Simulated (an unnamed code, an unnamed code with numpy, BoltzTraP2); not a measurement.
# Rb3SBr (invented, antiperovskite type): band edges, effective masses and transport, part 3 of 4

Aim: where do the bands of Rb3SBr (invented, antiperovskite type) have their extrema, how heavy are electrons and holes, and what Seebeck coefficient follows?

unnamed code; DFT LDA, scalar-relativistic, plane waves, PAW.

So far, gap on the ground-state mesh (eV): step 2 (a first look on a coarse mesh) 1.13; step 3 (relaxing the structure, k-mesh 4×4×4) 0.983; step 4 (relaxation, k-mesh 6×6×6) 0.986; step 5 (tighter thresholds) 0.986; step 7 (effective masses) 0.986.

## Step 8: Transport from the interpolated bands

Boltzmann transport with one relaxation time: doping only moves the chemical potential, and τ drops out of the Seebeck and Hall coefficients.

This step: DFT LDA, scalar-relativistic, plane waves, PAW (unnamed code with numpy post-processing).

This step gave:

```
hole density-of-states mass at 300 K     : 3.61 m_e, all valleys
electron density-of-states mass at 300 K : 0.371 m_e, all valleys; rough where light
gap used                                 : 0.9858 eV
```

Rigid bands, constant relaxation time; rows that the mesh does not resolve are left out; x, y and z agree. Transport, by row, the first 40 of 48 rows:

```
T (K)  doping (cm^-3, + holes)  mu - E_VBM (eV)  S x (uV/K)  sigma/tau x (1/(Ω m s))  kappa_e/tau x (W/(m K s))  S² sigma/tau x (W/(m K² s))  R_H, B along z (cm³/C)  Lorenz number (1e-8 V²/K²)  conductivity mass (m_e)  minority/majority carriers  mean S with tau ~ 1/DOS (uV/K)
  300                 -1.00e21            1.738       -14.8                  4.57e19                    3.35e14                       9.98e9                -0.00623                        2.44                    0.617                    1.10e-30                            -4.6
  300                 -3.00e20            1.373       -27.1                  1.74e19                    1.25e14                      1.28e10                 -0.0208                         2.4                    0.485                    5.00e-24                           -11.6
  300                 -1.00e20            1.183       -52.8                  6.65e18                    4.61e13                      1.86e10                 -0.0625                        2.31                    0.424                    2.30e-20                           -25.8
  300                 -3.00e19            1.072      -106.1                  2.13e18                    1.36e13                      2.40e10                  -0.208                        2.12                    0.396                    5.60e-18                           -73.4
  300                 -1.00e19            1.016        -179                  7.32e17                    4.29e12                      2.34e10                  -0.624                        1.96                    0.385                    1.50e-16                          -139.5
  300                 -3.00e18            0.974      -273.9                  2.22e17                    1.25e12                      1.66e10                   -2.08                        1.87                    0.382                    2.50e-15                          -230.1
  300                 -1.00e18           0.9425      -365.8                  7.40e16                    4.10e11                       9.90e9                   -6.25                        1.85                    0.381                    2.50e-14                          -320.4
  300                 -1.00e17           0.8816        -563                  7.41e15                    4.08e10                       2.35e9                   -62.5                        1.84                     0.38                    2.70e-12                          -516.7
  300                  1.00e17           0.1926       873.1                  2.55e15                    1.62e10                       1.94e9                    35.1                        2.12                     1.11                    2.70e-12                             805
  300                  1.00e18            0.133       674.7                  2.55e16                    1.62e11                      1.16e10                     3.5                        2.12                     1.11                    2.70e-14                           606.6
  300                  3.00e18           0.1045       580.1                  7.65e16                    4.86e11                      2.58e10                    1.17                        2.12                      1.1                    3.00e-15                             512
  300                  1.00e19            0.073       476.7                  2.56e17                    1.62e12                      5.81e10                   0.346                        2.12                      1.1                    2.60e-16                           408.4
  300                  3.00e19           0.0435       382.9                  7.70e17                    4.91e12                      1.13e11                   0.113                        2.13                      1.1                    2.80e-17                           314.2
  300                  1.00e20           0.0086       282.4                  2.60e18                    1.67e13                      2.08e11                  0.0308                        2.14                     1.08                    2.20e-18                           212.4
  300                  3.00e20          -0.0296       198.1                  7.97e18                    5.19e13                      3.13e11                 0.00793                        2.17                     1.06                    1.70e-19                             126
  300                  1.00e21           -0.086         124                  2.62e19                    1.67e14                      4.03e11                   0.001                        2.12                     1.08                    5.60e-21                            64.6
  600                 -1.00e21            1.733       -29.5                  4.56e19                    6.61e14                      3.97e10                -0.00624                        2.42                    0.618                    1.50e-15                            -9.6
  600                 -3.00e20            1.365         -54                  1.72e19                    2.38e14                      5.00e10                 -0.0209                        2.31                    0.492                    6.40e-12                           -22.8
  600                 -1.00e20            1.171      -100.1                  6.48e18                    8.27e13                      6.49e10                 -0.0627                        2.13                    0.435                    8.20e-10                           -56.9
  600                 -3.00e19            1.046      -177.2                  2.06e18                    2.41e13                      6.46e10                  -0.209                        1.95                    0.411                     3.00e-8                          -130.2
  600                 -1.00e19           0.9698      -262.6                  6.99e17                    7.85e12                      4.82e10                  -0.626                        1.87                    0.403                     4.00e-7                          -213.4
  600                 -3.00e18           0.9003      -362.8                  2.11e17                    2.33e12                      2.78e10                   -2.09                        1.84                      0.4                     5.10e-6                          -312.6
  600                 -1.00e18           0.8414      -456.4                  7.05e16                    7.77e11                      1.47e10                   -6.26                        1.84                      0.4                     4.80e-5                          -405.8
  600                 -1.00e17           0.7216      -650.4                  7.11e15                    1.10e11                       3.01e9                   -62.1                        2.57                    0.398                      0.0049                          -603.1
  600                  1.00e17           0.4462       941.7                  2.56e15                    1.14e11                       2.27e9                    12.2                        7.45                     1.11                      0.0049                           229.8
  600                  1.00e18           0.3274       771.6                  2.51e16                    2.60e11                      1.49e10                     1.5                        1.73                     1.12                     4.90e-5                             703
  600                  3.00e18           0.2705       677.2                  7.52e16                    7.55e11                      3.45e10                     0.5                        1.67                     1.12                     5.50e-6                           617.7
  600                  1.00e19           0.2081       573.6                  2.51e17                    2.51e12                      8.25e10                   0.149                        1.67                     1.12                     4.90e-7                           515.2
  600                  3.00e19           0.1507       479.2                  7.52e17                    7.51e12                      1.73e11                   0.049                        1.66                     1.12                     5.40e-8                           421.4
  600                  1.00e20           0.0865       376.4                  2.50e18                    2.50e13                      3.55e11                   0.014                        1.66                     1.12                     4.70e-9                           320.3
  600                  3.00e20           0.0244       284.4                  7.49e18                    7.42e13                      6.06e11                 0.00402                        1.65                     1.13                    4.70e-10                           233.2
  600                  1.00e21          -0.0547       188.1                  2.45e19                    2.40e14                      8.65e11                 7.47e-4                        1.63                     1.15                    3.00e-11                           155.8
  900                 -1.00e21            1.726       -44.1                  4.53e19                    9.67e14                      8.81e10                -0.00626                        2.37                    0.622                    2.40e-10                           -14.6
  900                 -3.00e20            1.352         -80                  1.68e19                    3.35e14                      1.08e11                  -0.021                        2.21                    0.502                     9.80e-8                           -36.9
  900                 -1.00e20            1.149      -139.1                  6.26e18                    1.14e14                      1.21e11                  -0.063                        2.02                     0.45                     4.10e-6                           -87.3
  900                 -3.00e19            1.005        -226                  1.97e18                    3.37e13                      1.01e11                   -0.21                         1.9                    0.429                     8.70e-5                          -171.5
  900                 -1.00e19           0.9042      -314.7                  6.68e17                    1.16e13                      6.61e10                  -0.628                        1.92                    0.422                     9.50e-4                          -259.7
  900                 -3.00e18            0.806      -410.1                  2.04e17                    5.02e12                      3.44e10                   -2.06                        2.73                    0.419                       0.011                            -360
  900                 -1.00e18           0.7255      -457.9                  7.59e16                    5.80e12                      1.59e10                   -5.39                        8.49                        -                       0.087                            -446
  900                 -1.00e17           0.6425      -281.7                  3.21e16                    1.14e13                       2.54e9                   -10.3                        39.4                        -                        0.74                          -528.4
```

Mean of the diagonal. Seebeck coefficient against p-type doping:

```
p-type doping (cm^-3)  300 K (μV/K)  600 K (μV/K)  900 K (μV/K)
               1.0e17           873           942          -129
               1.0e18           675           772           501
               3.0e18           580           677           668
               1.0e19           477           574           609
               3.0e19           383           479           518
               1.0e20           282           376           415
               3.0e20           198           284           321
               1.0e21           124           188           220
```

The density of states has structure finer than the step of the table below, so its rows give means over 0.2 eV, whole bins alone (the curve runs from -1.5 to 2.48 eV). Peaks (eV: height): -1.06: 12.0, -0.82: 6.19, -0.76: 5.97, -0.70: 5.36, -0.66: 5.99, -0.60: 5.63, -0.18: 8.36.

Density of states against energy, zero at the valence-band maximum; means over each step:

```
energy (eV)  density of states (states/eV/cell)
       -1.4                                   0
       -1.2                                1.87
       -1.0                                7.75
       -0.8                                4.39
       -0.6                                3.98
       -0.4                                4.11
       -0.2                                6.78
        0.0                                1.13
        0.2                                   0
        0.4                                   0
        0.6                                   0
        0.8                                   0
        1.0                              0.0476
        1.2                               0.187
        1.4                               0.316
        1.6                               0.464
        1.8                               0.610
        2.0                               0.780
        2.2                               0.947
```

The hot, lightly doped rows show conduction by both carriers. Its onset is set by the gap, which a semilocal level does not get right.

Settings: bands on 8×8×8 points, 274 star functions (5 a point), sums on 55×55×55; no shift of the gap.

The thermal density-of-states mass of electrons, 0.37 mₑ, agrees with 0.34 mₑ from the curvature and the valley count.

Measured cost of this study's runs, whether or not they are used above (unnamed code, LDA, Rb3SBr, 5 atoms, cutoff 420 eV), all on 4 threads of Arm Neoverse V2, shared host:

| run | k-mesh | dense mesh | runs | wall time |
| --- | --- | --- | --- | --- |
| SCF | 4×4×4 | – | 1 | 1.2 s |
| cell relaxation | 4×4×4 | – | 1 | 8.9 s |
| cell relaxation | 6×6×6 | – | 2 | 3.9 to 5.8 s each |
| SCF, dense-mesh levels and bands, from a saved state | 6×6×6 | 8×8×8 | 1 | 6.5 s |
| SCF and states at listed k-points, from a saved state | 6×6×6 | – | 1 | 10 s |

(Part 3 of 4 ends here.)

[Launcher and loader lines and one remark on files are left out of these logs.]

[Logs are printed without paths, hosts, clocks, repeated set-up lines and the standing remarks that a program may print on its own settings, such as how far it seeks lower states.]

[Hosts, paths, dates, database ids (printed as entryN), source tags and the programs' standing remarks are cut or masked in the printed files.]
